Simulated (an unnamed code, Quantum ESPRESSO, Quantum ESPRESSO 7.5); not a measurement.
# STM maps of 1T-HgBrI, 1 layer

What would a tunnelling microscope show on 1T-HgBrI, 1 layer at either bias?

Program: Quantum ESPRESSO 7.5. Level of theory: plane-wave DFT, PBE, GBRV ultrasoft pseudopotentials (geometry and cross-check by the unnamed code with PAW datasets; geometry under PBE). Results are calculated unless marked as measured.

## 1. The structure

The cell holds 3 atoms: 1 I, 1 Hg and 1 Br. Cell: a = 3.576 Å, b = 3.576 Å, c = 19.047 Å, α = 90.0°, β = 90.0°, γ = 120.0°. It derives from HgBrI. Vacuum lies along c.

This sheet is a model structure: its symmetry is held, and its stability is not tested here.

## 2. Geometry from the unnamed code

A relaxation in the unnamed code fixes the structure of this slab for the runs on it.

Input file input.yaml:

```yaml
crystal:
  lattice:
    - [3.575914, 0.0, 0.0]
    - [-1.787957, 3.0968323657, 0.0]
    - [0.0, 0.0, 19.0467907685]
  atoms:
    - { symbol: I, position: [0.6666666667, 0.3333333333, 0.4200182643] }
    - { symbol: Hg, position: [0.0, 0.0, 0.508411109] }
    - { symbol: Br, position: [0.3333333333, 0.6666666667, 0.5799817357] }
kpoints:
  mp_grid: { grid: [12, 12, 1] }
hamiltonian:
  xc: pbe
scf:
  occupations: { method: fermi_dirac, width: 0.05 }
  convergence: { dr2_threshold: 1.0e-08 }
relax:
  f_tol: 0.02
output:
  write_potential: true
  write_density: true
  volumetric_format: npy
```

Launch:

```console
$ dft run input.yaml --threads 4 --pin off --max-ram 8192MiB --backend cpu --events-out ev --progress --plain --runs-dir out
```

Numbers of over 12 decimals in the logs are rounded to 6 here.

Output:

```text
Engine: dft, aarch64-unknown-linux-gnu
Pseudopotentials: kind: paw
Pseudopotential: I, paw, valence charge 17, recommended cutoff 420 eV (normal), I.paw
Pseudopotential: Hg, paw, valence charge 20, recommended cutoff 420 eV (normal), Hg.paw
Pseudopotential: Br, paw, valence charge 7, recommended cutoff 420 eV (normal), Br.paw
Functional definition: PBE
  parameter kappa = 0.804
  parameter beta = 0.066725
  exchange = pbe_x(kappa = kappa, mu = beta*pi^2/3)
  correlation = pbe_c(beta = beta)
Crystal: 3 atoms, lattice volume = 210.924 Å³
Basis set: ecut = 420 eV, 4053 PW (Γ), exchange–correlation on 48×48×256 points (8 copies of the dense FFT grid, shifted against one another)
Bands: 27, of which v1, the nominal top of the filled ones, is band 22 counted from 1 (21 counted from 0)
Symmetry: 6 space group operations
Space group: P3m1 (ITA 156), of the structure as read, at distance tolerance 6.0e-5 Å
k-points: 19 of 144 (time reversal used)
Non-local potential: I, projectors of the file, l = 0: 2, l = 1: 2, l = 2: 2, l = 3: 2
Non-local potential: Hg, projectors of the file, l = 0: 3, l = 1: 2, l = 2: 2, l = 3: 1
Non-local potential: Br, projectors of the file, l = 0: 2, l = 1: 2, l = 2: 2
PAW form: soft (Blöchl's): semilocal exchange-correlation on the pseudo side does not see the compensation charge
PAW one-centre angular grid: I, 590 points (default); XC on 64 Gauss nodes
PAW one-centre angular grid: Hg, 590 points (default); XC on 64 Gauss nodes
PAW one-centre angular grid: Br, 110 points (default); XC on 64 Gauss nodes
Initial density: superposition of atomic densities (neutral atoms: chi_scale 0, normalization atom), corrected by the library's trained network
Initial wavefunctions: pseudopotential atomic-orbital guess
Functional: x = pbe(κ = 0.804, μ = 0.219515), c = pbe(β = 0.066725)
SCF iter   1: F=—  HF=-24107.271922 eV  |F-HF|=—  |Δ(HF+E_count)|=         —  Δρ=1.37e-3  dr2=1.06e-2  ethr=1.77e-3  ⟨swp⟩=13.9  Hψ=3523  notcnv=0
preconditioner: auto → Resta (q_TF=auto, 2.101 Å⁻¹)  ε∞=2.2  [insulator: Δε(μ)=1.100 eV  Ē_g=12.151 eV  σ=0.050 eV  W_gap=1.00  n_scr=30 (ndim 8)  ℏωp=13.0 eV  f_vac=0.654  D(μ)=0.00/eV (n_scr^D=0)  ε∞_Penn≈2.2  vacuum switching on, ρ_ref=1.1e-2 e/Å³]
SCF iter   2: F=—  HF=-24107.274672 eV  |F-HF|=—  |Δ(HF+E_count)|=   2.75e-3  Δρ=7.60e-4  dr2=3.20e-3  ethr=2.41e-5  ⟨swp⟩=3.5  Hψ=1370  notcnv=0  defer=12
SCF iter   3: F=—  HF=-24107.274409 eV  |F-HF|=—  |Δ(HF+E_count)|=   2.63e-4  Δρ=4.15e-4  dr2=3.84e-4  ethr=7.28e-6  ⟨swp⟩=2.6  Hψ=768  notcnv=0  defer=12
SCF iter   4: F=—  HF=-24107.274546 eV  |F-HF|=—  |Δ(HF+E_count)|=   1.38e-4  Δρ=1.32e-4  dr2=2.97e-5  ethr=8.73e-7  ⟨swp⟩=2.5  Hψ=783  notcnv=0  defer=12
SCF iter   5: F=—  HF=-24107.274573 eV  |F-HF|=—  |Δ(HF+E_count)|=   2.72e-5  Δρ=3.98e-5  dr2=3.73e-6  ethr=6.75e-8  ⟨swp⟩=2.0  Hψ=785  notcnv=0  defer=12
SCF iter   6: F=—  HF=-24107.274548 eV  |F-HF|=—  |Δ(HF+E_count)|=   2.50e-5  Δρ=1.15e-5  dr2=3.34e-7  ethr=8.48e-9  ⟨swp⟩=2.1  Hψ=762  notcnv=0  defer=12
SCF iter   7: F=—  HF=-24107.274549 eV  |F-HF|=—  |Δ(HF+E_count)|=   2.68e-7  Δρ=4.01e-6  dr2=4.29e-8  ethr=7.60e-10  ⟨swp⟩=2.6  Hψ=948  notcnv=0  defer=12
SCF iter   8: F=-24107.274549 eV  HF=-24107.274549 eV  |F-HF|=2.31e-9  |Δ(HF+E_count)|=   4.70e-8  Δρ=9.63e-7  dr2=1.73e-9  ethr=2.27e-11  ⟨swp⟩=10.9  Hψ=3665  notcnv=0
SCF 1 converged in 8 iterations: F = -24107.274549 eV  dr2 = 1.73e-9
  greatest PAW one-centre occupation: 1.000 electrons in one spin orbital (limit 2), on the Hg atom at site 1 (counted from 0), in its partial waves of l = 0
relax step   1: F+E_penalty+E_count = -24107.27454878 eV  Δ(F+E_penalty+E_count) = +0.000e0 eV  max|allowed force component| = 5.332e0 eV/Å  Δτ_max = 0.0000 Å  (8 SCF iters, accepted)
Initial density: handed on by an earlier stage of this run
Initial wavefunctions: those handed on with the density
iter 1 solved again at ethr=7.19e-5 eV; its pass at ethr=3.10e-3 eV (dr2=3.16e-2 eV) is discarded
SCF iter   1: F=—  HF=-24108.683558 eV  |F-HF|=—  |Δ(HF+E_count)|=         —  Δρ=4.02e-3  dr2=2.58e-2  ethr=7.19e-5  ⟨swp⟩=2.1  Hψ=2951  notcnv=0  defer=7
preconditioner: auto → Resta (q_TF=auto, 2.101 Å⁻¹)  ε∞=2.3  [insulator: Δε(μ)=0.546 eV  Ē_g=11.624 eV  σ=0.050 eV  W_gap=0.99  n_scr=30 (ndim 8)  ℏωp=13.0 eV  f_vac=0.635  D(μ)=0.01/eV (n_scr^D=0)  ε∞_Penn≈2.3  vacuum switching on, ρ_ref=9.8e-3 e/Å³]
SCF iter   2: F=—  HF=-24108.677683 eV  |F-HF|=—  |Δ(HF+E_count)|=   5.87e-3  Δρ=1.98e-3  dr2=4.91e-3  ethr=5.87e-5  ⟨swp⟩=2.5  Hψ=769  notcnv=0  defer=7
SCF iter   3: F=—  HF=-24108.676968 eV  |F-HF|=—  |Δ(HF+E_count)|=   7.15e-4  Δρ=4.44e-4  dr2=6.65e-4  ethr=1.12e-5  ⟨swp⟩=2.0  Hψ=763  notcnv=0  defer=7
SCF iter   4: F=—  HF=-24108.676935 eV  |F-HF|=—  |Δ(HF+E_count)|=   3.31e-5  Δρ=1.51e-4  dr2=1.67e-4  ethr=1.51e-6  ⟨swp⟩=2.0  Hψ=678  notcnv=0  defer=7
SCF iter   5: F=—  HF=-24108.676924 eV  |F-HF|=—  |Δ(HF+E_count)|=   1.07e-5  Δρ=6.49e-5  dr2=2.60e-5  ethr=3.78e-7  ⟨swp⟩=2.4  Hψ=738  notcnv=0  defer=7
SCF iter   6: F=—  HF=-24108.676901 eV  |F-HF|=—  |Δ(HF+E_count)|=   2.35e-5  Δρ=2.72e-5  dr2=1.81e-6  ethr=5.91e-8  ⟨swp⟩=2.0  Hψ=669  notcnv=0  defer=7
SCF iter   7: F=—  HF=-24108.676895 eV  |F-HF|=—  |Δ(HF+E_count)|=   6.08e-6  Δρ=7.50e-6  dr2=1.25e-7  ethr=4.12e-9  ⟨swp⟩=2.0  Hψ=735  notcnv=0  defer=7
SCF iter   8: F=-24108.676895 eV  HF=-24108.676895 eV  |F-HF|=1.18e-8  |Δ(HF+E_count)|=   1.68e-7  Δρ=1.81e-6  dr2=5.48e-9  ethr=2.27e-11  ⟨swp⟩=8.5  Hψ=3821  notcnv=0
SCF 2 converged in 8 iterations: F = -24108.676895 eV  dr2 = 5.48e-9
relax step   2: F+E_penalty+E_count = -24108.67689491 eV  Δ(F+E_penalty+E_count) = -1.402e0 eV  max|allowed force component| = 2.894e0 eV/Å  Δτ_max = 0.1918 Å  (8 SCF iters, accepted)
SCF iter   1: F=—  HF=-24109.300575 eV  |F-HF|=—  |Δ(HF+E_count)|=         —  Δρ=3.95e-3  dr2=7.08e-2  ethr=5.95e-4  ⟨swp⟩=9.1  Hψ=2398  notcnv=0  defer=6
preconditioner: auto → LDOS  [metal: Δε(μ)=0.015 eV  Ē_g=11.089 eV  σ=0.050 eV  W_gap=0.07  n_scr=30 (ndim 8)  ℏωp=13.0 eV  f_vac=0.615  D(μ)=0.58/eV (n_scr^D=4)  β→1.0]
SCF iter   2: F=—  HF=-24109.304949 eV  |F-HF|=—  |Δ(HF+E_count)|=   4.37e-3  Δρ=2.80e-3  dr2=8.53e-2  ethr=1.61e-4  ⟨swp⟩=3.7  Hψ=1230  notcnv=0
SCF iter   3: F=—  HF=-24109.288136 eV  |F-HF|=—  |Δ(HF+E_count)|=   1.68e-2  Δρ=8.01e-4  dr2=5.12e-3  ethr=1.61e-4  ⟨swp⟩=4.2  Hψ=1003  notcnv=0
SCF iter   4: F=—  HF=-24109.287124 eV  |F-HF|=—  |Δ(HF+E_count)|=   1.01e-3  Δρ=2.07e-4  dr2=1.44e-4  ethr=1.16e-5  ⟨swp⟩=2.2  Hψ=848  notcnv=0
SCF iter   5: F=—  HF=-24109.287124 eV  |F-HF|=—  |Δ(HF+E_count)|=   6.57e-7  Δρ=5.37e-5  dr2=5.75e-6  ethr=3.26e-7  ⟨swp⟩=2.3  Hψ=766  notcnv=0
SCF iter   6: F=—  HF=-24109.287093 eV  |F-HF|=—  |Δ(HF+E_count)|=   3.03e-5  Δρ=1.50e-5  dr2=6.57e-7  ethr=1.31e-8  ⟨swp⟩=2.1  Hψ=839  notcnv=0
SCF iter   7: F=—  HF=-24109.287093 eV  |F-HF|=—  |Δ(HF+E_count)|=   1.29e-7  Δρ=3.93e-6  dr2=2.33e-8  ethr=1.49e-9  ⟨swp⟩=2.8  Hψ=949  notcnv=0
SCF iter   8: F=-24109.287093 eV  HF=-24109.287093 eV  |F-HF|=5.98e-9  |Δ(HF+E_count)|=   6.15e-8  Δρ=1.02e-6  dr2=1.25e-9  ethr=2.27e-11  ⟨swp⟩=9.5  Hψ=3428  notcnv=0
SCF 3 converged in 8 iterations: F = -24109.287093 eV  dr2 = 1.25e-9
relax step   3: F+E_penalty+E_count = -24109.28709341 eV  Δ(F+E_penalty+E_count) = -6.102e-1 eV  max|allowed force component| = 9.161e-1 eV/Å  Δτ_max = 0.2000 Å  (8 SCF iters, accepted)
[...]
relax step   4: F+E_penalty+E_count = -24109.35282524 eV  Δ(F+E_penalty+E_count) = -6.573e-2 eV  max|allowed force component| = 3.460e-1 eV/Å  Δτ_max = 0.2000 Å  (9 SCF iters, accepted)
[...]
relax step   5: F+E_penalty+E_count = -24109.37399551 eV  Δ(F+E_penalty+E_count) = -2.117e-2 eV  max|allowed force component| = 1.109e-1 eV/Å  Δτ_max = 0.0991 Å  (7 SCF iters, accepted)
SCF iter   1: F=—  HF=-24109.375869 eV  |F-HF|=—  |Δ(HF+E_count)|=         —  Δρ=4.82e-4  dr2=4.82e-4  ethr=1.79e-5  ⟨swp⟩=4.4  Hψ=1442  notcnv=0
preconditioner: auto → LDOS  [metal: Δε(μ)=0.106 eV  Ē_g=10.792 eV  σ=0.050 eV  W_gap=0.40  n_scr=30 (ndim 8)  ℏωp=13.0 eV  f_vac=0.604  D(μ)=1.09/eV (n_scr^D=4)  β→1.0]
SCF iter   2: F=—  HF=-24109.375885 eV  |F-HF|=—  |Δ(HF+E_count)|=   1.58e-5  Δρ=3.06e-4  dr2=4.40e-4  ethr=1.09e-6  ⟨swp⟩=2.2  Hψ=1060  notcnv=0
SCF iter   3: F=—  HF=-24109.375797 eV  |F-HF|=—  |Δ(HF+E_count)|=   8.72e-5  Δρ=7.28e-5  dr2=1.58e-5  ethr=1.00e-6  ⟨swp⟩=2.0  Hψ=901  notcnv=0
SCF iter   4: F=—  HF=-24109.375794 eV  |F-HF|=—  |Δ(HF+E_count)|=   3.66e-6  Δρ=1.29e-5  dr2=3.55e-7  ethr=3.60e-8  ⟨swp⟩=2.0  Hψ=863  notcnv=0
SCF iter   5: F=—  HF=-24109.375762 eV  |F-HF|=—  |Δ(HF+E_count)|=   3.12e-5  Δρ=6.79e-6  dr2=1.01e-7  ethr=8.06e-10  ⟨swp⟩=2.9  Hψ=1037  notcnv=0
SCF iter   6: F=-24109.375763 eV  HF=-24109.375763 eV  |F-HF|=1.22e-8  |Δ(HF+E_count)|=   4.48e-8  Δρ=9.61e-7  dr2=1.77e-9  ethr=2.27e-11  ⟨swp⟩=7.6  Hψ=3773  notcnv=0
SCF 6 converged in 6 iterations: F = -24109.375763 eV  dr2 = 1.77e-9
relax step   6: F+E_penalty+E_count = -24109.37576253 eV  Δ(F+E_penalty+E_count) = -1.767e-3 eV  max|allowed force component| = 9.969e-3 eV/Å  Δτ_max = 0.0215 Å  (6 SCF iters, accepted)
NSCF: frozen V_eff on 19 k-points
the band table was solved once a step of the walk had ended and its energy, with any forces and stress, was formed, with the checks that follow a solve (3084 applications of the Hamiltonian). They found nothing against the state; the energy, forces and stress were not computed again (output.eigenvalues in the input reference)
WARN: The input density's exchange-correlation potential varies sharply where the density is thin. Do not read a vacuum level from v_tot or v_xc, or from such a field of the output density. On a cell that repeats whose density bears no net charge and no dipole along the vacuum's axis use v_es (v_loc + v_h of the components); under efield.dipole_correction with no amplitude use v_es + v_field, which holds any external [...]
SCF converged after 6 iterations
Free energy (F): -24109.375763 eV
Harris-Foulkes:  -24109.375763 eV  (|F-HF|=1.22e-8)
Internal energy: -24109.366506 eV  (E = F + TS)
E sigma→0 (E₀):  -24109.371134 eV
Entropy (-TS):   -0.009257 eV (-3.086 meV/atom)
Fermi energy:    0.998410 eV
--- Per-component energies (eV) ---
  E_band       = -1192.622391
  E_kinetic    = 928.549136
  E_local      = -30891.641365  (includes V_loc(G=0)·N_el)
  E_nonlocal   = 53.313878
  E_hartree    = 15039.622837
  E_xc         = -613.065042
  E_vxc        = -494.684707  (∫ρ·V_xc dr)
  E_paw        = -17006.733261  (= ΣΔE_a)
  E_vpaw       = -867.404033  (= ΣTr[D̂ρ^β])
  E_aug_tail   = 0.000949  (compensation charges beyond the density's cutoff)
  E_ewald      = 8380.586363
  E_smearing   = -0.009257  (= −TS)
  E_closure    = 0.000000  (closes the sum)
  Σ components = -24109.375763   (vs F -24109.375763, Δ=0.00e0)
--- Forces (eV/Å), atoms counted from 1 ---
  atom   1  I      0.00000000    -0.00000000     0.00020949
  atom   2  Hg     0.00000000     0.00000000    -0.00997318
  atom   3  Br    -0.00000000     0.00000000     0.00974985
  max |Σ_I F_I| component: 1.38e-5 eV/Å
--- Band table (eV; the first three rows and the last of 19) ---
  k-point 0: bands = [... 18 lower, -0.4724, -0.4724, 1.1066, 1.1066, 1.3737, 4.9007, 5.4047, 6.1522, ... 1 higher]
  k-point 1: bands = [... 18 lower, -0.8427, -0.5279, 0.5062, 0.9963, 1.6300, 5.0541, 5.4996, 6.4669, ... 1 higher]
  k-point 2: bands = [... 18 lower, -1.5711, -0.6810, -0.6269, 0.7244, 1.8882, 5.3495, 5.7376, 6.5594, ... 1 higher]
  k-point 18: bands = [... 18 lower, -3.0403, -2.9697, -1.6231, -1.0609, 1.2123, 4.5420, 4.9012, 6.8525, ... 1 higher]
--- Relaxed structure (6 steps of the walk, 6 accepted, 0 SCFs on fresh bases) ---
  F+E_penalty+E_count = -24109.37576253 eV   max|allowed force component| = 9.969e-3 eV/Å
  atoms:
    - { symbol: I, position: [0.666667, 0.333333, 0.393968] }
    - { symbol: Hg, position: [-1.332916873734298e-19, -2.665833747468593e-19, 0.507240] }
    - { symbol: Br, position: [0.333333, 0.666667, 0.607203] }
```

Wall time 14 s (4 threads of Arm Neoverse V2, shared host); peak memory 0.52 GiB.

Relaxation path:

```csv
step,energy less that of the first step (eV),largest force component (eV/Å)
1,0.0000,5.3319
2,-1.4023,2.8940
3,-2.0125,0.9161
4,-2.0783,0.3460
5,-2.0994,0.1109
6,-2.1012,0.0100
```

Forces are held to the 6 operations that the run works with; a distortion that breaks them can't arise in this run.

The atoms that moved most (Å):

```csv
atom,dx,dy,dz,length
Br3,0.000,0.000,0.518,0.518
I1,0.000,0.000,-0.496,0.496
Hg2,0.000,0.000,-0.022,0.022
```

The relaxed structure:

```xyz
3
Lattice="3.5759 0.0000 0.0000 -1.7880 3.0968 0.0000 0.0000 0.0000 19.0468" Properties=species:S:1:pos:R:3
I     1.7880    1.0323    7.5038
Hg    0.0000    0.0000    9.6613
Br    0.0000    2.0646   11.5653
```

The relaxation lowers the energy by 700 meV an atom.

Read from the output:

- free energy: -24109.3758 eV
- energy at zero smearing: -24109.3711 eV
- smearing term TS: 0.009257 eV
- Fermi energy: 0.9984 eV
- symmetry operations: 6

[end of part 1 of 4]

[Logs are printed without paths, hosts, clocks, repeated set-up lines and the standing remarks that a program may print on its own settings, such as how far it seeks lower states.]

[Hosts, paths, dates, database ids (printed as entryN), source tags and the programs' standing remarks are cut or masked in the printed files.]

[Maps of the electrostatic potential energy from the unnamed code leave out the sawtooth potential of an applied field or a dipole correction, so their vacuum need not be flat; planar profiles and work functions include it.]
